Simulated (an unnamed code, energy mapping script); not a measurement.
**ScNiO2 in the infinite layer structure: exchange couplings from total energies**

Aim: the exchange couplings of ScNiO2 in the infinite layer structure from the energies of a few collinear orders, and the ordering temperature that they give.

Program: the unnamed code. Level of theory: LDA with U = 6.6 eV on Ni d, ortho-atomic projectors; plane waves, U on orthogonalised atomic orbitals unless named otherwise, collinear spin, no spin–orbit coupling. Results are calculated unless marked as measured.

This is a report of a sequence of runs, with most program output left out.

### 1. The starting structure

It takes space group P4/mmm (No. 123, tetragonal). The conventional cell has a = 3.839 Å, b = 3.839 Å, c = 2.879 Å, α = 90.00°, β = 90.00°, γ = 90.00°. Sc has 8 O at 2.40 Å nearest. Nearest to Ni lie 4 O at 1.92 Å. Nearest to O lie 2 Ni at 1.92 Å and 4 Sc at 2.40 Å. infinite layer prototype, lattice guessed from radii. Farther neighbours and most contacts between anions are not listed.

This cell was built for the study (infinite layer prototype, lattice guessed from radii), not taken from an experiment; the compound need not form in this structure.

The cell was relaxed beforehand in the unnamed code under PBE with U = 6.9 eV on Ni d, ortho-atomic projectors, from parallel moments.

A Hubbard U penalises fractional filling of the shell. It raises the cost of virtual hops to the neighbours, so couplings that rest on such hops usually weaken.

### 2. A first run with parallel moments

One run in the crystal's own cell, under PBEsol with U = 6.6 eV on Ni d, ortho-atomic projectors, shows which elements keep a moment. Transition or f elements with 0.3 μB or more enter the spin model; moments induced on other atoms do not.

The input, input.yaml:

```yaml
crystal:
  lattice:
    - [3.839275391, 0.0, 0.0]
    - [0.0, 3.839275391, 0.0]
    - [0.0, 0.0, 2.879058698]
  atoms:
    - { symbol: Sc, position: [0.5, 0.5, 0.5] }
    - { symbol: Ni, position: [0.0, 0.0, 0.0], spin: 2.0 }
    - { symbol: O, position: [0.5, 0.0, 0.0] }
    - { symbol: O, position: [0.0, 0.5, 0.0] }
magnetization:
  spin_polarized: true
kpoints:
  mp_grid: { grid: [7, 7, 9] }
hamiltonian:
  xc: pbesol
  hubbard:
    sites: [{ species: Ni, l: d, u_eff: 6.6 }]
    projectors: ortho-atomic
scf:
  occupations: { method: fermi_dirac, width: 0.05 }
output:
  eigenvalues: true
```

Started as:

```console
dft run input.yaml --threads 4 --pin off --max-ram 8192MiB --backend cpu --events-out ev --progress --plain --runs-dir out
```

The job ended after 30 s (4 threads of Arm Neoverse V1, shared host; peak memory 0.81 GiB; 1.9 min of CPU time).

Spin moment in the sphere by atom:

```tsv
atom	spin moment in the sphere (μB)
Sc1	-0.002
Ni2	0.771
O3	-0.017
O4	-0.017
```

The run ends ferromagnetic; Ni carries the moments.

### 3. One set of occupation matrices for all orders

A corrected shell can settle in several orbital fillings. One parallel run, with an occupation width a fifth wider than the orders use, therefore is to supply the occupation matrices. All orders start from them.

input.yaml, as its differences from that of step 2:

```diff
@@ -13,5 +13,5 @@
 kpoints:
-  mp_grid: { grid: [7, 7, 9] }
+  mp_grid: { grid: [9, 9, 12] }
 hamiltonian:
-  xc: pbesol
+  xc: lda
   hubbard:
@@ -20,3 +20,3 @@
 scf:
-  occupations: { method: fermi_dirac, width: 0.05 }
+  occupations: { method: fermi_dirac, width: 0.048 }
 output:
```

Wall time 57 s (4 threads); peak memory 1.3 GiB.

This step gave:

| Quantity | Value |
| --- | --- |
| final state | ferromagnetic |
| electrons in the corrected shells | 8.782 e |
| largest moment | 0.766 μB |

### 4. Run 1 (parallel; cell A, 8 atoms)

Each cell gets its own parallel run on the same mesh, so that most of the mesh error cancels in the differences.

The input, input.yaml:

```yaml
crystal:
  lattice:
    - [3.839275391, 0.0, 0.0]
    - [0.0, 3.839275391, 0.0]
    - [0.0, 0.0, 5.758117396]
  atoms:
    - { symbol: Sc, position: [0.5, 0.5, 0.25] }
    - { symbol: Sc, position: [0.5, 0.5, 0.75] }
    - { symbol: Ni, position: [0.0, 0.0, 0.0], spin: 2.0 }
    - { symbol: Ni, position: [0.0, 0.0, 0.5], spin: 2.0 }
    - { symbol: O, position: [0.5, 0.0, 0.0] }
    - { symbol: O, position: [0.5, 0.0, 0.5] }
    - { symbol: O, position: [0.0, 0.5, 0.0] }
    - { symbol: O, position: [0.0, 0.5, 0.5] }
magnetization:
  spin_polarized: true
kpoints:
  mp_grid: { grid: [9, 9, 6] }
hamiltonian:
  xc: lda
  hubbard:
    sites:
      - { species: Ni, l: d, u_eff: 6.6 }
      - { site: 2, l: d, u_eff: 6.6, starting_ns: [{ spin: up, occupation_matrix: ni2_major }, { spin: down, occupation_matrix: ni2_minor }] }
      - { site: 3, l: d, u_eff: 6.6, starting_ns: [{ spin: up, occupation_matrix: ni2_major }, { spin: down, occupation_matrix: ni2_minor }] }
    projectors: ortho-atomic
    occupation_matrices:
      ni2_major:
        matrix:
          - [0.932, 0.0, 0.0, 0.0, 0.0]
          - [0.0, 0.981, 0.0, 0.0, 0.0]
          - [0.0, 0.0, 0.981, 0.0, 0.0]
          - [0.0, 0.0, 0.0, 0.899, 0.0]
          - [0.0, 0.0, 0.0, 0.0, 0.985]
      ni2_minor:
        matrix:
          - [0.91, 0.0, 0.0, 0.0, 0.0]
          - [0.0, 0.975, 0.0, 0.0, 0.0]
          - [0.0, 0.0, 0.975, 0.0, 0.0]
          - [0.0, 0.0, 0.0, 0.164, 0.0]
          - [0.0, 0.0, 0.0, 0.0, 0.98]
scf:
  occupations: { method: fermi_dirac, width: 0.04 }
output:
  eigenvalues: true
  write_density: true
  write_potential: true
  elf: true
  volumetric_format: npy
```

Wall time 13 s (4 threads); peak memory 0.75 GiB.

Spin moment in the sphere by atom:

```tsv
atom	spin moment in the sphere (μB)
Sc1	-0.006
Sc2	-0.006
Ni3	0.767
Ni4	0.767
O5	-0.008
O6	-0.008
O7	-0.008
O8	-0.008
```

The run ends ferromagnetic.

Spin density in the ac plane at fractional y = 0.000, with atoms of Ni and O within 0.2 Å of it.

Values in e/Å³, 20 rows by 14 columns, each cell a mean:
```
0.8 0.8 0.4 0.1 0.0 0.0 0.0 0.0 0.0 0.0 0.0 0.2 0.6 0.9
0.0 0.1 0.1 0.0 0.0 0.0 0.0 0.0 0.0 0.0 0.0 0.0 0.1 0.0
0.0 0.0 0.0 0.0 0.0 0.0 0.0 0.0 0.0 0.0 0.0 0.0 0.0 0.0
0.0 0.0 0.0 0.0 0.0 0.0 0.0 0.0 0.0 0.0 0.0 0.0 0.0 0.0
0.0 0.0 0.0 0.0 0.0 0.0 0.0 0.0 0.0 0.0 0.0 0.0 0.0 0.0
0.0 0.0 0.0 0.0 0.0 0.0 0.0 0.0 0.0 0.0 0.0 0.0 0.0 0.0
0.0 0.0 0.0 0.0 0.0 0.0 0.0 0.0 0.0 0.0 0.0 0.0 0.0 0.0
0.0 0.0 0.0 0.0 0.0 0.0 0.0 0.0 0.0 0.0 0.0 0.0 0.0 0.0
0.2 0.4 0.3 0.1 0.0 0.0 0.0 0.0 0.0 0.0 0.0 0.1 0.3 0.4
2.5 2.0 0.7 0.1 0.0 0.0 0.0 0.0 0.0 0.0 0.0 0.2 1.1 2.2
1.0 1.0 0.5 0.1 0.0 0.0 0.0 0.0 0.0 0.0 0.0 0.2 0.7 1.0
0.0 0.1 0.1 0.0 0.0 0.0 0.0 0.0 0.0 0.0 0.0 0.0 0.1 0.0
0.0 0.0 0.0 0.0 0.0 0.0 0.0 0.0 0.0 0.0 0.0 0.0 0.0 0.0
0.0 0.0 0.0 0.0 0.0 0.0 0.0 0.0 0.0 0.0 0.0 0.0 0.0 0.0
0.0 0.0 0.0 0.0 0.0 0.0 0.0 0.0 0.0 0.0 0.0 0.0 0.0 0.0
0.0 0.0 0.0 0.0 0.0 0.0 0.0 0.0 0.0 0.0 0.0 0.0 0.0 0.0
0.0 0.0 0.0 0.0 0.0 0.0 0.0 0.0 0.0 0.0 0.0 0.0 0.0 0.0
0.0 0.0 0.0 0.0 0.0 0.0 0.0 0.0 0.0 0.0 0.0 0.0 0.0 0.0
0.4 0.5 0.3 0.1 0.0 0.0 0.0 0.0 0.0 0.0 0.0 0.1 0.4 0.5
2.5 2.0 0.7 0.1 0.0 0.0 0.0 0.0 0.0 0.0 0.0 0.2 1.1 2.2
```
Columns run along a (3.8 Å), rows up along c (5.8 Å). Atoms in or near the plane, at fractional coordinates: Ni at (0.00, 0.00), Ni at (0.00, 0.50), O at (0.50, 0.00), O at (0.50, 0.50).

ELF in the ac plane at fractional y = 0.000, with atoms of Ni and O within 0.2 Å of it. It is the smooth field of the valence electrons, not physical close to the nuclei.

Ten even steps from '0' (0.07) to '9' (0.81), each cell a mean:
```
64105986893025
33104999982023
22102688741012
11100233310011
11000000000001
11000111100011
11101467631011
32103899972023
54105998983024
85206963794036
65205976893025
33104999972023
22102688851012
11100133210011
11000000000001
11000111100011
11101577631011
32103899972022
54105987993024
85206963794036
```
Columns run along a (3.8 Å), rows up along c (5.8 Å). Atoms in or near the plane, at fractional coordinates: Ni at (0.00, 0.00), Ni at (0.00, 0.50), O at (0.50, 0.00), O at (0.50, 0.50).

### 5. Compensated +− start in cell A (8 atoms)

This order reverses 2 of the 2 neighbours at 2.88 Å, 0 of the 4 neighbours at 3.84 Å and 8 of the 8 neighbours at 4.80 Å, counted for an average magnetic atom.

input.yaml, as its differences from that of step 4:

```diff
@@ -9,3 +9,3 @@
     - { symbol: Ni, position: [0.0, 0.0, 0.0], spin: 2.0 }
-    - { symbol: Ni, position: [0.0, 0.0, 0.5], spin: 2.0 }
+    - { symbol: Ni, position: [0.0, 0.0, 0.5], spin: -2.0 }
     - { symbol: O, position: [0.5, 0.0, 0.0] }
@@ -24,3 +24,3 @@
       - { site: 2, l: d, u_eff: 6.6, starting_ns: [{ spin: up, occupation_matrix: ni2_major }, { spin: down, occupation_matrix: ni2_minor }] }
-      - { site: 3, l: d, u_eff: 6.6, starting_ns: [{ spin: up, occupation_matrix: ni2_major }, { spin: down, occupation_matrix: ni2_minor }] }
+      - { site: 3, l: d, u_eff: 6.6, starting_ns: [{ spin: up, occupation_matrix: ni2_minor }, { spin: down, occupation_matrix: ni2_major }] }
     projectors: ortho-atomic
```

The job ended after 7.2 s (4 threads; peak memory 0.73 GiB; 27 s of CPU time).

Spin moment in the sphere by atom:

```tsv
atom	spin moment in the sphere (μB)
Sc1	0.000
Sc2	0.000
Ni3	0.775
Ni4	-0.775
O5	-0.004
O6	0.004
O7	-0.004
O8	0.004
```

The run ends antiferromagnetic, 1.26 meV a magnetic atom above the parallel order of its cell (energies taken at zero occupation width, not the printed F).

Spin density in the ac plane at fractional y = 0.000, with atoms of Ni and O within 0.2 Å of it.

Ten even steps from '_' (-2.5 e/Å³) to '@' (2.5 e/Å³), each cell a mean:
```
****++++++====++====++++****
==++++++======++====++++++++
============================
============================
++==========================
============================
============================
++==========================
==========++====++++========
__..--====++++==++++====::__
::--======++++==++++====--::
============================
============================
++========================++
============================
============================
============================
++++++++==============++++++
++**++++======++====++++++**
@@%%**++++==========++++##@@
```
Columns run along a (3.8 Å), rows up along c (5.8 Å). Atoms in or near the plane, at fractional coordinates: Ni at (0.00, 0.00), Ni at (0.00, 0.50), O at (0.50, 0.00), O at (0.50, 0.50).

ELF in the ac plane at fractional y = 0.000, with atoms of Ni and O within 0.2 Å of it. It is the smooth field of the valence electrons, not physical close to the nuclei.

Ten even steps from '0' (0.07) to '9' (0.81), each cell a mean:
```
64105986893025
33104999982023
22102688741012
11100233310011
11000000000001
11000111100011
11101467631011
32103899972023
54105998983024
85206963794036
65205976893025
33104999972023
22102688851012
11100133210011
11000000000001
11000111100011
11101577631011
32103899972022
54105987993024
85206963794036
```
Columns run along a (3.8 Å), rows up along c (5.8 Å). Atoms in or near the plane, at fractional coordinates: Ni at (0.00, 0.00), Ni at (0.00, 0.50), O at (0.50, 0.00), O at (0.50, 0.50).

### 6. Order 3: parallel, cell B of 8 atoms

A new cell needs its own zero of energy.

This run holds the same structure in another cell (a 3.839 → 2.879 Å, c 5.758 → 7.679 Å).

The input, input.yaml:

```yaml
crystal:
  lattice:
    - [0.0, 0.0, 2.879058698]
    - [3.839275391, 0.0, 0.0]
    - [0.0, 7.678550782, 0.0]
  atoms:
    - { symbol: Sc, position: [0.5, 0.5, 0.25] }
    - { symbol: Sc, position: [0.5, 0.5, 0.75] }
    - { symbol: Ni, position: [0.0, 0.0, 0.0], spin: 2.0 }
    - { symbol: Ni, position: [0.0, 0.0, 0.5], spin: 2.0 }
    - { symbol: O, position: [0.0, 0.5, 0.0] }
    - { symbol: O, position: [0.0, 0.5, 0.5] }
    - { symbol: O, position: [0.0, 0.0, 0.25] }
    - { symbol: O, position: [0.0, 0.0, 0.75] }
magnetization:
  spin_polarized: true
kpoints:
  mp_grid: { grid: [12, 9, 5] }
hamiltonian:
  xc: lda
  hubbard:
    sites:
      - { species: Ni, l: d, u_eff: 6.6 }
      - { site: 2, l: d, u_eff: 6.6, starting_ns: [{ spin: up, occupation_matrix: ni2_major }, { spin: down, occupation_matrix: ni2_minor }] }
      - { site: 3, l: d, u_eff: 6.6, starting_ns: [{ spin: up, occupation_matrix: ni2_major }, { spin: down, occupation_matrix: ni2_minor }] }
    projectors: ortho-atomic
    occupation_matrices:
      ni2_major:
        matrix:
          - [0.932, 0.0, 0.0, 0.0, 0.0]
          - [0.0, 0.981, 0.0, 0.0, 0.0]
          - [0.0, 0.0, 0.981, 0.0, 0.0]
          - [0.0, 0.0, 0.0, 0.899, 0.0]
          - [0.0, 0.0, 0.0, 0.0, 0.985]
      ni2_minor:
        matrix:
          - [0.91, 0.0, 0.0, 0.0, 0.0]
          - [0.0, 0.975, 0.0, 0.0, 0.0]
          - [0.0, 0.0, 0.975, 0.0, 0.0]
          - [0.0, 0.0, 0.0, 0.164, 0.0]
          - [0.0, 0.0, 0.0, 0.0, 0.98]
scf:
  occupations: { method: fermi_dirac, width: 0.04 }
output:
  eigenvalues: true
```

Elapsed: 20 s, on 4 threads; peak memory 1 GiB.

The run ends ferromagnetic. For each magnetic atom its energy differs from the parallel run of the first cell by -2.36 meV, an error that one common reference would have brought in.

### 7. Order 4: compensated +−, cell B of 8 atoms

This order reverses 0 of the 2 neighbours at 2.88 Å, 2 of the 4 neighbours at 3.84 Å and 4 of the 8 neighbours at 4.80 Å, counted for an average magnetic atom.

input.yaml, as its differences from that of step 6:

```diff
@@ -9,3 +9,3 @@
     - { symbol: Ni, position: [0.0, 0.0, 0.0], spin: 2.0 }
-    - { symbol: Ni, position: [0.0, 0.0, 0.5], spin: 2.0 }
+    - { symbol: Ni, position: [0.0, 0.0, 0.5], spin: -2.0 }
     - { symbol: O, position: [0.0, 0.5, 0.0] }
@@ -24,3 +24,3 @@
       - { site: 2, l: d, u_eff: 6.6, starting_ns: [{ spin: up, occupation_matrix: ni2_major }, { spin: down, occupation_matrix: ni2_minor }] }
-      - { site: 3, l: d, u_eff: 6.6, starting_ns: [{ spin: up, occupation_matrix: ni2_major }, { spin: down, occupation_matrix: ni2_minor }] }
+      - { site: 3, l: d, u_eff: 6.6, starting_ns: [{ spin: up, occupation_matrix: ni2_minor }, { spin: down, occupation_matrix: ni2_major }] }
     projectors: ortho-atomic
```

It took 14 s on 4 threads; peak memory 0.97 GiB; 53 s of CPU time.

The run ends antiferromagnetic, 96.36 meV a magnetic atom above the parallel order of its cell (energies taken at zero occupation width, not the printed F).

### 8. Parallel start in cell C (8 atoms)

This run holds the same structure in another cell (a 2.879 → 4.799 Å, b 3.839 → 4.799 Å, c 7.679 → 4.799 Å, α 90.0 → 106.3°, β 90.0 → 111.1°, γ 90.0 → 111.1°).

The input, input.yaml:

```yaml
crystal:
  lattice:
    - [3.839275391, 0.0, 2.879058698]
    - [0.0, -3.839275391, -2.879058698]
    - [0.0, 3.839275391, -2.879058698]
  atoms:
    - { symbol: Sc, position: [0.5, 0.25, 0.75] }
    - { symbol: Sc, position: [0.5, 0.75, 0.25] }
    - { symbol: Ni, position: [0.0, 0.5, 0.5], spin: 2.0 }
    - { symbol: Ni, position: [0.0, 0.0, 0.0], spin: 2.0 }
    - { symbol: O, position: [0.5, 0.75, 0.75] }
    - { symbol: O, position: [0.5, 0.25, 0.25] }
    - { symbol: O, position: [0.0, 0.25, 0.75] }
    - { symbol: O, position: [0.0, 0.75, 0.25] }
magnetization:
  spin_polarized: true
kpoints:
  mp_grid: { grid: [9, 9, 9] }
hamiltonian:
  xc: lda
  hubbard:
    sites:
      - { species: Ni, l: d, u_eff: 6.6 }
      - { site: 2, l: d, u_eff: 6.6, starting_ns: [{ spin: up, occupation_matrix: ni2_major }, { spin: down, occupation_matrix: ni2_minor }] }
      - { site: 3, l: d, u_eff: 6.6, starting_ns: [{ spin: up, occupation_matrix: ni2_major }, { spin: down, occupation_matrix: ni2_minor }] }
    projectors: ortho-atomic
    occupation_matrices:
      ni2_major:
        matrix:
          - [0.932, 0.0, 0.0, 0.0, 0.0]
          - [0.0, 0.981, 0.0, 0.0, 0.0]
          - [0.0, 0.0, 0.981, 0.0, 0.0]
          - [0.0, 0.0, 0.0, 0.899, 0.0]
          - [0.0, 0.0, 0.0, 0.0, 0.985]
      ni2_minor:
        matrix:
          - [0.91, 0.0, 0.0, 0.0, 0.0]
          - [0.0, 0.975, 0.0, 0.0, 0.0]
          - [0.0, 0.0, 0.975, 0.0, 0.0]
          - [0.0, 0.0, 0.0, 0.164, 0.0]
          - [0.0, 0.0, 0.0, 0.0, 0.98]
scf:
  occupations: { method: fermi_dirac, width: 0.04 }
output:
  eigenvalues: true
```

Wall time 17 s (4 threads); peak memory 0.85 GiB.

The run ends ferromagnetic. For each magnetic atom its energy differs from the parallel run of the first cell by -3.40 meV, an error that one common reference would have brought in.

### 9. Order 6: compensated +−, cell C of 8 atoms

This order reverses 2 of the 2 neighbours at 2.88 Å, 4 of the 4 neighbours at 3.84 Å and 0 of the 8 neighbours at 4.80 Å, counted for an average magnetic atom.

input.yaml, as its differences from that of step 8:

```diff
@@ -9,3 +9,3 @@
     - { symbol: Ni, position: [0.0, 0.5, 0.5], spin: 2.0 }
-    - { symbol: Ni, position: [0.0, 0.0, 0.0], spin: 2.0 }
+    - { symbol: Ni, position: [0.0, 0.0, 0.0], spin: -2.0 }
     - { symbol: O, position: [0.5, 0.75, 0.75] }
@@ -24,3 +24,3 @@
       - { site: 2, l: d, u_eff: 6.6, starting_ns: [{ spin: up, occupation_matrix: ni2_major }, { spin: down, occupation_matrix: ni2_minor }] }
-      - { site: 3, l: d, u_eff: 6.6, starting_ns: [{ spin: up, occupation_matrix: ni2_major }, { spin: down, occupation_matrix: ni2_minor }] }
+      - { site: 3, l: d, u_eff: 6.6, starting_ns: [{ spin: up, occupation_matrix: ni2_minor }, { spin: down, occupation_matrix: ni2_major }] }
     projectors: ortho-atomic
```

Wall time 9.1 s (4 threads); peak memory 0.81 GiB; 35 s of CPU time.

The run ends antiferromagnetic, 164.77 meV a magnetic atom above the parallel order of its cell (energies taken at zero occupation width, not the printed F).

### 10. Run 7 (parallel; cell D, 8 atoms)

This run holds the same structure in another cell (a 4.799 → 2.879 Å, b 4.799 → 5.430 Å, c 4.799 → 5.430 Å, α 106.3 → 90.0°, β 111.1 → 90.0°, γ 111.1 → 90.0°).

The input, input.yaml:

```yaml
crystal:
  lattice:
    - [0.0, 0.0, -2.879058698]
    - [3.839275391, 3.839275391, 0.0]
    - [3.839275391, -3.839275391, 0.0]
  atoms:
    - { symbol: Sc, position: [0.5, 0.5, 0.0] }
    - { symbol: Sc, position: [0.5, 0.0, 0.5] }
    - { symbol: Ni, position: [0.0, 0.0, 0.0], spin: 2.0 }
    - { symbol: Ni, position: [0.0, 0.5, 0.5], spin: 2.0 }
    - { symbol: O, position: [0.0, 0.25, 0.25] }
    - { symbol: O, position: [0.0, 0.75, 0.75] }
    - { symbol: O, position: [0.0, 0.25, 0.75] }
    - { symbol: O, position: [0.0, 0.75, 0.25] }
magnetization:
  spin_polarized: true
kpoints:
  mp_grid: { grid: [12, 7, 7] }
hamiltonian:
  xc: lda
  hubbard:
    sites:
      - { species: Ni, l: d, u_eff: 6.6 }
      - { site: 2, l: d, u_eff: 6.6, starting_ns: [{ spin: up, occupation_matrix: ni2_major }, { spin: down, occupation_matrix: ni2_minor }] }
      - { site: 3, l: d, u_eff: 6.6, starting_ns: [{ spin: up, occupation_matrix: ni2_major }, { spin: down, occupation_matrix: ni2_minor }] }
    projectors: ortho-atomic
    occupation_matrices:
      ni2_major:
        matrix:
          - [0.932, 0.0, 0.0, 0.0, 0.0]
          - [0.0, 0.981, 0.0, 0.0, 0.0]
          - [0.0, 0.0, 0.981, 0.0, 0.0]
          - [0.0, 0.0, 0.0, 0.899, 0.0]
          - [0.0, 0.0, 0.0, 0.0, 0.985]
      ni2_minor:
        matrix:
          - [0.91, 0.0, 0.0, 0.0, 0.0]
          - [0.0, 0.975, 0.0, 0.0, 0.0]
          - [0.0, 0.0, 0.975, 0.0, 0.0]
          - [0.0, 0.0, 0.0, 0.164, 0.0]
          - [0.0, 0.0, 0.0, 0.0, 0.98]
scf:
  occupations: { method: fermi_dirac, width: 0.04 }
output:
  eigenvalues: true
```

It took 14 s on 4 threads; peak memory 0.8 GiB.

The run ends ferromagnetic. For each magnetic atom its energy differs from the parallel run of the first cell by -1.60 meV, an error that one common reference would have brought in.

[end of part 1 of 2]

[Logs and program files are shortened in this print: banners, set-up blocks, solver, clock and traceback lines can be left out without a mark of their own.]

[Logs are printed without paths, hosts, clocks, repeated set-up lines and the standing remarks that a program may print on its own settings, such as how far it seeks lower states.]

[Hosts, paths, dates, database ids (printed as entryN), source tags and the programs' standing remarks are cut or masked in the printed files.]

[Where a cell is said to come from a database of computed structures, the database is the Materials Project.]
